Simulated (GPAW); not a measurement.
## Local fields in the sheet polarisability of GeSe (puckered monolayer (GeS type))

Wanted: the sheet polarisability of GeSe (puckered monolayer (GeS type)), with cost.

Program: GPAW 26.7.0. Level of theory: PBE and many-body steps on it, plane waves. Results are calculated unless marked as measured.

## 1. The starting structure

The cell holds 4 atoms: 2 Ge and 2 Se. Cell: a = 4.243 Å, b = 3.979 Å, c = 13.400 Å, α = 90.0°, β = 90.0°, γ = 90.0°. Vacuum lies along c.

As a file:

```cif
data_structure
_symmetry_space_group_name_H-M 'P 1'
_symmetry_Int_Tables_number 1
_cell_length_a 4.2429
_cell_length_b 3.9785
_cell_length_c 13.4000
_cell_angle_alpha 90.000
_cell_angle_beta 90.000
_cell_angle_gamma 90.000
_cell_volume 226.20
loop_
_atom_site_label
_atom_site_type_symbol
_atom_site_fract_x
_atom_site_fract_y
_atom_site_fract_z
_atom_site_occupancy
Ge1 Ge 0.09060 0.00000 0.59000 1
Se2 Se 0.50936 0.50000 0.59766 1
Ge3 Ge 0.59060 0.50000 0.41000 1
Se4 Se 0.00936 0.00000 0.40234 1
```

The structure was relaxed with PBE. The runs that relaxed it are not among those shown.

## 2. Empty states on the mesh, 8×10×1 mesh, 300 bands

This step: GPAW 26.7.0; DFT, PBE, plane waves, PAW.

The sums over transitions need many empty states on a uniform mesh; this step solves for them.

Contents of run.py:

```python
import json
import numpy as np
from gpaw.mpi import world
from gpaw import GPAW

calc = GPAW('gs.gpw').fixed_density(kpts={'size': (8, 10, 1), 'gamma': True},
    nbands=350,
    convergence={'bands': 300},
    txt='nscf.txt')
calc.write('full.gpw', mode='all')
res = {}
kpts = calc.get_ibz_k_points()
res['kpts'] = kpts
res['eigenvalues'] = [calc.get_eigenvalues(kpt=k) for k in range(len(kpts))]
res['n_electrons'] = calc.get_number_of_electrons()

if world.rank == 0:
    with open('result.json', 'w') as f:
        json.dump(res, f, default=lambda x: x.tolist())
```

Command:

```console
> mpirun -n 4 gpaw python run.py
```

Numbers of over 12 decimals in the logs are rounded to 6 here.

What it wrote:

```text
Diagonalizing LCAO Hamiltonian
Converting LCAO to pw mode
convergence criteria:
- Maximum integral of absolute [eigenst]ate change: 4e-08 eV^2 / valence electron
maximum number of iterations: 100

SCF iterations
|iter     |     time |      energy | eigst |  dens |
|iter:   1|  |             | +4.63 |       |
|iter:   2|  |             | +3.45 |       |
|iter:   3|  |             | +2.34 |       |
[...]
|iter:  15|  |             | -6.77 |       |
|iter:  16|  |             | -7.13 |       |
|iter:  17|  |             | -7.41c|       |
SCF steps: 17
  __  _  _
 | _ |_)|_||  |
 |__||  | ||/\| - 26.7.0

Input parameters:
  mode=PW(ecut=450.000000),
  convergence={'bands': 300},
  gpts=array([21, 20, 70]),
  kpts=MonkhorstPack(size=(8, 10, 1), gamma=True),
  maxiter=100,
  nbands=350,
  occupations=Occupations(name='fermi-dirac', width=0.001, fixmagmom=False),
  parallel={},
  xc=XC(name='PBE')
# Writing to full.gpw (mode='all')
  [... matrices ...]

timing:  # [seconds]
  Total: 0.276  # ━━━━━━━━━━━━━━━━━━━━━━━━━━━━━━━━━━━━━━━━━━━━━━━━━━━━━━━━━━━
```

Run time: 10 min. Hardware: 4 MPI ranks of Arm Neoverse V1, shared host; peak memory 2 GiB; 41 min of CPU time.

This step gave:

```yaml
gap: 1.150 eV
k_of_the_valence_top: 0.375, 0, 0
k_of_the_conduction_bottom: 0, 0.4, 0
least_direct_gap: 1.187 eV
k_points_computed: 30
lowest_point_of_the_top_converged_band_above_the_valence_top: 65.0538 eV
```

On this mesh the gap is 1.150 eV.

## 3. RPA response

The response function is computed on a frequency grid, with local fields up to the given cutoff.

This step: linear response, RPA, on PBE, plane waves, PAW.

Contents of run.py:

```python
import json
import numpy as np
from gpaw.mpi import world
from gpaw.response.df import DielectricFunction

df = DielectricFunction('full.gpw',
    ecut=50,
    nbands=300,
    eta=0.2,
    frequencies={'type': 'nonlinear', 'domega0': 0.05, 'omega2': 10.0},
    intraband=False,
    truncation='2D',
    txt='df.txt')
res = {'optical': {}, 'eels': []}
for d in 'x':
    y0, y = df.get_polarizability(direction=d, xc='RPA', filename=None)
    res['optical'][d] = [y0.real, y0.imag, y.real, y.imag]
res['w'] = df.get_frequencies()
for q_c in [[0.125, 0, 0], [0.25, 0, 0], [0.5, 0, 0], [0.75, 0, 0], [1.25, 0, 0]]:
    res['eels'].append(df.get_eels_spectrum(q_c=q_c, xc='RPA', filename=None))

if world.rank == 0:
    with open('result.json', 'w') as f:
        json.dump(res, f, default=lambda x: x.tolist())
```

Command:

```console
> mpirun -n 4 gpaw python run.py
```

What it wrote:

```text
Using integrator: PointIntegrator
NonLinearFrequencyDescriptor(from 0.000 to 81.024 eV, 373 points)
Nonperiodic BCs:  [False False  True]
Using integrator: PointIntegrator
NonLinearFrequencyDescriptor(from 0.000 to 81.024 eV, 373 points)
Nonperiodic BCs:  [False False  True]

Calculating chi0 body with:
    Ground state adapter containing:
    Number of spins: 1
    Number of kpoints: 80
    Number of irreducible kpoints: 30
    Number of completely occupied states: 10
    Number of partially occupied states: 10
    Occupied states memory: 4.486083984375 M / cpu

    Linear response parametrization:
    q_c: [0.0, 0.0, 0.0]
    Number of frequency points: 373
    Planewave cutoff: 50.0
    Number of bands: 300
    Number of planewaves: 195
    Broadening (eta): 0.2
    comm.size: 4
    kncomm.size: 4
    blockcomm.size: 1

    Memory estimate of potentially large arrays:
        chi0_wGG: 216.420364 M / cpu
Integrating chi0 body.

Symmetries of q_c:
    Direct symmetries (Uq -> q): 2
    Indirect symmetries (TUq -> q): 2
In total 4 allowed symmetries.

  [... matrices ...]
30 groups of equivalent kpoints. 62.5% reduction.

Integral kind: spectral function

Calculating chi0 optical extensions with:
    Ground state adapter containing:
    Number of spins: 1
    Number of kpoints: 80
    Number of irreducible kpoints: 30
    Number of completely occupied states: 10
    Number of partially occupied states: 10
    Occupied states memory: 4.486083984375 M / cpu

    Linear response parametrization:
    Number of frequency points: 373
    Planewave cutoff: 50.0
    Number of bands: 300
    Number of planewaves: 195
    Broadening (eta): 0.2
Integrating chi0 head and wings.

Symmetries of q_c:
    Direct symmetries (Uq -> q): 2
    Indirect symmetries (TUq -> q): 2
In total 4 allowed symmetries.

  [... matrices ...]
30 groups of equivalent kpoints. 62.5% reduction.

Integral kind: spectral function wings

Calculating chi0 body with:
    Ground state adapter containing:
    Number of spins: 1
    Number of kpoints: 80
    Number of irreducible kpoints: 30
    Number of completely occupied states: 10
    Number of partially occupied states: 10
    Occupied states memory: 4.486083984375 M / cpu

    Linear response parametrization:
    q_c: [0.125, 0.0, 0.0]
    Number of frequency points: 373
    Planewave cutoff: 50.0
    Number of bands: 300
    Number of planewaves: 183
    Broadening (eta): 0.2
    comm.size: 4
    kncomm.size: 4
    blockcomm.size: 1

    Memory estimate of potentially large arrays:
        chi0_wGG: 190.603592 M / cpu
Integrating chi0 body.

Symmetries of q_c:
    Direct symmetries (Uq -> q): 2
    Indirect symmetries (TUq -> q): 0
In total 2 allowed symmetries.

  [... matrices ...]
48 groups of equivalent kpoints. 40.0% reduction.

Integral kind: spectral function

[... 4 further calls ...]
```

It took 2.3 min on 4 MPI ranks; peak memory 3.4 GiB.

This step gave:

```
static polarisability of the sheet (Å) : 8.756
the same without local fields          : 9.863
```

The static value is 8.76.

The Im polarisability of the sheet has structure finer than the step of the table below, so its rows give means over 1 eV, whole bins alone (the curve runs from 0 to 39.8 eV). Peaks (eV: height): xx, no local fields 2.2: 18.7; xx, local fields 2.4: 15.4.

RPA, broadening 0.2 eV. Table of Im polarisability of the sheet by photon energy; means over each step:

```csv
photon energy (eV),"xx, no local fields (Å)","xx, local fields (Å)"
1,2.91,2.62
2,11.7,9.66
3,10.2,9.77
4,5.70,5.20
5,2.84,2.68
6,1.76,1.64
7,1.38,1.22
8,1.63,1.11
9,1.48,1.20
10,0.934,0.820
11,0.661,0.669
12,0.494,0.524
13,0.377,0.500
14,0.290,0.330
15,0.258,0.264
16,0.219,0.210
17,0.182,0.179
18,0.155,0.166
19,0.124,0.162
20,0.0936,0.148
21,0.0738,0.116
22,0.0623,0.102
23,0.0565,0.0860
24,0.0485,0.0816
25,0.0425,0.0663
26,0.0404,0.0648
27,0.0360,0.0634
28,0.0303,0.0554
29,0.0260,0.0529
30,0.0242,0.0503
31,0.0199,0.0443
32,0.0175,0.0386
33,0.0137,0.0338
34,0.0114,0.0260
35,0.0106,0.0244
36,0.0104,0.0222
37,0.0109,0.0216
38,0.00979,0.0208
39,0.00847,0.0179
```

## 4. RPA response, local-field cutoff (8×10×1 mesh, 300 bands, screening to 100 eV, broadening 0.2 eV)

run.py, as its differences from that of step 3:

```diff
@@ -6,3 +6,3 @@
 df = DielectricFunction('full.gpw',
-    ecut=50,
+    ecut=100,
     nbands=300,
@@ -18,3 +18,3 @@
 res['w'] = df.get_frequencies()
-for q_c in [[0.125, 0, 0], [0.25, 0, 0], [0.5, 0, 0], [0.75, 0, 0], [1.25, 0, 0]]:
+for q_c in [[0.5, 0, 0]]:
     res['eels'].append(df.get_eels_spectrum(q_c=q_c, xc='RPA', filename=None))
```

Command:

```console
> mpirun -n 4 gpaw python run.py
```

What it wrote:

```text
Using integrator: PointIntegrator
NonLinearFrequencyDescriptor(from 0.000 to 81.024 eV, 373 points)
Nonperiodic BCs:  [False False  True]
Using integrator: PointIntegrator
NonLinearFrequencyDescriptor(from 0.000 to 81.024 eV, 373 points)
Nonperiodic BCs:  [False False  True]

Calculating chi0 body with:
    Ground state adapter containing:
    Number of spins: 1
    Number of kpoints: 80
    Number of irreducible kpoints: 30
    Number of completely occupied states: 10
    Number of partially occupied states: 10
    Occupied states memory: 4.486083984375 M / cpu

    Linear response parametrization:
    q_c: [0.0, 0.0, 0.0]
    Number of frequency points: 373
    Planewave cutoff: 100.0
    Number of bands: 300
    Number of planewaves: 525
    Broadening (eta): 0.2
    comm.size: 4
    kncomm.size: 4
    blockcomm.size: 1

    Memory estimate of potentially large arrays:
        chi0_wGG: 1568.727493 M / cpu
Integrating chi0 body.

Symmetries of q_c:
    Direct symmetries (Uq -> q): 2
    Indirect symmetries (TUq -> q): 2
In total 4 allowed symmetries.

  [... matrices ...]
30 groups of equivalent kpoints. 62.5% reduction.

Integral kind: spectral function

Calculating chi0 optical extensions with:
    Ground state adapter containing:
    Number of spins: 1
    Number of kpoints: 80
    Number of irreducible kpoints: 30
    Number of completely occupied states: 10
    Number of partially occupied states: 10
    Occupied states memory: 4.486083984375 M / cpu

    Linear response parametrization:
    Number of frequency points: 373
    Planewave cutoff: 100.0
    Number of bands: 300
    Number of planewaves: 525
    Broadening (eta): 0.2
Integrating chi0 head and wings.

Symmetries of q_c:
    Direct symmetries (Uq -> q): 2
    Indirect symmetries (TUq -> q): 2
In total 4 allowed symmetries.

  [... matrices ...]
30 groups of equivalent kpoints. 62.5% reduction.

Integral kind: spectral function wings

Calculating chi0 body with:
    Ground state adapter containing:
    Number of spins: 1
    Number of kpoints: 80
    Number of irreducible kpoints: 30
    Number of completely occupied states: 10
    Number of partially occupied states: 10
    Occupied states memory: 4.486083984375 M / cpu

    Linear response parametrization:
    q_c: [0.5, 0.0, 0.0]
    Number of frequency points: 373
    Planewave cutoff: 100.0
    Number of bands: 300
    Number of planewaves: 506
    Broadening (eta): 0.2
    comm.size: 4
    kncomm.size: 4
    blockcomm.size: 1

    Memory estimate of potentially large arrays:
        chi0_wGG: 1457.236145 M / cpu
Integrating chi0 body.

Symmetries of q_c:
    Direct symmetries (Uq -> q): 2
    Indirect symmetries (TUq -> q): 2
In total 4 allowed symmetries.

  [... matrices ...]
30 groups of equivalent kpoints. 62.5% reduction.

Integral kind: spectral function
```

Elapsed: 2.6 min, on 4 MPI ranks; peak memory 19 GiB.

Numbers from this step:

* static polarisability of the sheet (Å): 8.637
* the same without local fields: 9.863

The static value is 8.64.

## 5. RPA response, fewer bands (8×10×1 mesh, 15 bands, screening to 50 eV, broadening 0.2 eV)

run.py, as its differences from that of step 4:

```diff
@@ -6,4 +6,4 @@
 df = DielectricFunction('full.gpw',
-    ecut=100,
-    nbands=300,
+    ecut=50,
+    nbands=15,
     eta=0.2,
@@ -18,3 +18,3 @@
 res['w'] = df.get_frequencies()
-for q_c in [[0.5, 0, 0]]:
+for q_c in []:
     res['eels'].append(df.get_eels_spectrum(q_c=q_c, xc='RPA', filename=None))
```

Command:

```console
> mpirun -n 4 gpaw python run.py
```

What it wrote:

```text
Using integrator: PointIntegrator
NonLinearFrequencyDescriptor(from 0.000 to 19.542 eV, 217 points)
Nonperiodic BCs:  [False False  True]
Using integrator: PointIntegrator
NonLinearFrequencyDescriptor(from 0.000 to 19.542 eV, 217 points)
Nonperiodic BCs:  [False False  True]

Calculating chi0 body with:
    Ground state adapter containing:
    Number of spins: 1
    Number of kpoints: 80
    Number of irreducible kpoints: 30
    Number of completely occupied states: 10
    Number of partially occupied states: 10
    Occupied states memory: 4.486083984375 M / cpu

    Linear response parametrization:
    q_c: [0.0, 0.0, 0.0]
    Number of frequency points: 217
    Planewave cutoff: 50.0
    Number of bands: 15
    Number of planewaves: 195
    Broadening (eta): 0.2
    comm.size: 4
    kncomm.size: 4
    blockcomm.size: 1

    Memory estimate of potentially large arrays:
        chi0_wGG: 125.906754 M / cpu
Integrating chi0 body.

Symmetries of q_c:
    Direct symmetries (Uq -> q): 2
    Indirect symmetries (TUq -> q): 2
In total 4 allowed symmetries.

  [... matrices ...]
30 groups of equivalent kpoints. 62.5% reduction.

Integral kind: spectral function

Calculating chi0 optical extensions with:
    Ground state adapter containing:
    Number of spins: 1
    Number of kpoints: 80
    Number of irreducible kpoints: 30
    Number of completely occupied states: 10
    Number of partially occupied states: 10
    Occupied states memory: 4.486083984375 M / cpu

    Linear response parametrization:
    Number of frequency points: 217
    Planewave cutoff: 50.0
    Number of bands: 15
    Number of planewaves: 195
    Broadening (eta): 0.2
Integrating chi0 head and wings.

Symmetries of q_c:
    Direct symmetries (Uq -> q): 2
    Indirect symmetries (TUq -> q): 2
In total 4 allowed symmetries.

  [... matrices ...]
30 groups of equivalent kpoints. 62.5% reduction.

Integral kind: spectral function wings
```

It took 6 s on 4 MPI ranks; peak memory 2 GiB; 24 s of CPU time.

This step gave:

```yaml
static_polarisability_of_the_sheet_a: 8.286
the_same_without_local_fields: 9.327
```

## 6. RPA response, scissors (8×10×1 mesh, 300 bands, screening to 50 eV, broadening 0.2 eV)

run.py, as its differences from that of step 5:

```diff
@@ -7,3 +7,3 @@
     ecut=50,
-    nbands=15,
+    nbands=300,
     eta=0.2,
@@ -12,2 +12,3 @@
     truncation='2D',
+    eshift=0.5,
     txt='df.txt')
```

Command:

```console
> mpirun -n 4 gpaw python run.py
```

What it wrote:

```text
Using integrator: PointIntegrator
NonLinearFrequencyDescriptor(from 0.000 to 81.024 eV, 373 points)
Nonperiodic BCs:  [False False  True]
Using integrator: PointIntegrator
NonLinearFrequencyDescriptor(from 0.000 to 81.024 eV, 373 points)
Nonperiodic BCs:  [False False  True]

Calculating chi0 body with:
    Ground state adapter containing:
    Number of spins: 1
    Number of kpoints: 80
    Number of irreducible kpoints: 30
    Number of completely occupied states: 10
    Number of partially occupied states: 10
    Occupied states memory: 4.486083984375 M / cpu

[...]
Ground state adapter containing:
    Number of spins: 1
    Number of kpoints: 80
    Number of irreducible kpoints: 30
    Number of completely occupied states: 10
    Number of partially occupied states: 10
    Occupied states memory: 4.486083984375 M / cpu

    Linear response parametrization:
    Number of frequency points: 373
    Planewave cutoff: 50.0
    Number of bands: 300
    Number of planewaves: 195
    Broadening (eta): 0.2
Integrating chi0 head and wings.

Symmetries of q_c:
    Direct symmetries (Uq -> q): 2
    Indirect symmetries (TUq -> q): 2
In total 4 allowed symmetries.

  [... matrices ...]
30 groups of equivalent kpoints. 62.5% reduction.

Integral kind: spectral function wings
```

Wall time 33 s (4 MPI ranks); peak memory 3.4 GiB; 2.2 min of CPU time.

Numbers from this step:

- static polarisability of the sheet (Å): 7.305
- the same without local fields: 8.170

The static value is 7.30.

## 7. RPA response, more bands than the file holds (8×10×1 mesh, 900 bands, screening to 30 eV, broadening 0.2 eV)

run.py, as its differences from that of step 6:

```diff
@@ -6,4 +6,4 @@
 df = DielectricFunction('full.gpw',
-    ecut=50,
-    nbands=300,
+    ecut=30,
+    nbands=900,
     eta=0.2,
@@ -12,3 +12,2 @@
     truncation='2D',
-    eshift=0.5,
     txt='df.txt')
```

Command:

```console
> mpirun -n 4 gpaw python run.py
```

What it wrote:

```text

--- the script ended with ---
AssertionError: (900, 350)
```

Elapsed: 12 s, on 4 MPI ranks; peak memory 0.67 GiB.

The run stopped with an error after 12 s.

The fault put into this input: more bands than the file holds.

## 8. The runs together

Times are wall times on 4 MPI ranks of Arm Neoverse V1, shared host, good to a factor of about two.

The polarisability of a sheet is α = (ε − 1) L / 4π, with L the height of the cell, and does not depend on L.

```
                                                                                              run  static polarisability (Å)  without local fields     time
                                                                                     RPA response                       8.76                  9.86  2.3 min
RPA response, local-field cutoff (8×10×1 mesh, 300 bands, screening to 100 eV, broadening 0.2 eV)                       8.64                  9.86  2.6 min
         RPA response, fewer bands (8×10×1 mesh, 15 bands, screening to 50 eV, broadening 0.2 eV)                       8.29                  9.33      6 s
           RPA response, scissors (8×10×1 mesh, 300 bands, screening to 50 eV, broadening 0.2 eV)                       7.30                  8.17     33 s
```

## 9. What came out

```
RPA response                                                                                      : static polarisability (Å) 8.76
RPA response, local-field cutoff (8×10×1 mesh, 300 bands, screening to 100 eV, broadening 0.2 eV) : static polarisability (Å) 8.64
RPA response, fewer bands (8×10×1 mesh, 15 bands, screening to 50 eV, broadening 0.2 eV)          : static polarisability (Å) 8.29
RPA response, scissors (8×10×1 mesh, 300 bands, screening to 50 eV, broadening 0.2 eV)            : static polarisability (Å) 7.30
```

What this shows: In the optical limit the electronic static polarisability (Å) is 8.76, against 9.86 without local fields. RPA response, local-field cutoff (8×10×1 mesh, 300 bands, screening to 100 eV, broadening 0.2 eV): static polarisability (Å) = 8.64. RPA response, fewer bands (8×10×1 mesh, 15 bands, screening to 50 eV, broadening 0.2 eV): static polarisability (Å) = 8.29. RPA response, scissors (8×10×1 mesh, 300 bands, screening to 50 eV, broadening 0.2 eV): static polarisability (Å) = 7.30. ε(0) converges slowly with a Γ-centred mesh, and this one is not shown settled. Unless a shift is named, the levels are those of the density functional, and only a kernel with a long-range part can bind an exciton.

[Paths, hosts, dates, memory and timing lines, banners, echoed tables and standing remarks are left out of the program output.]

[Logs are printed without paths, hosts, clocks, repeated set-up lines and the standing remarks that a program may print on its own settings, such as how far it seeks lower states.]

[Runs of the session that timed out or met a known fault of the program may be left out.]

[Hosts, paths, dates, database ids (printed as entryN), source tags and the programs' standing remarks are cut or masked in the printed files.]
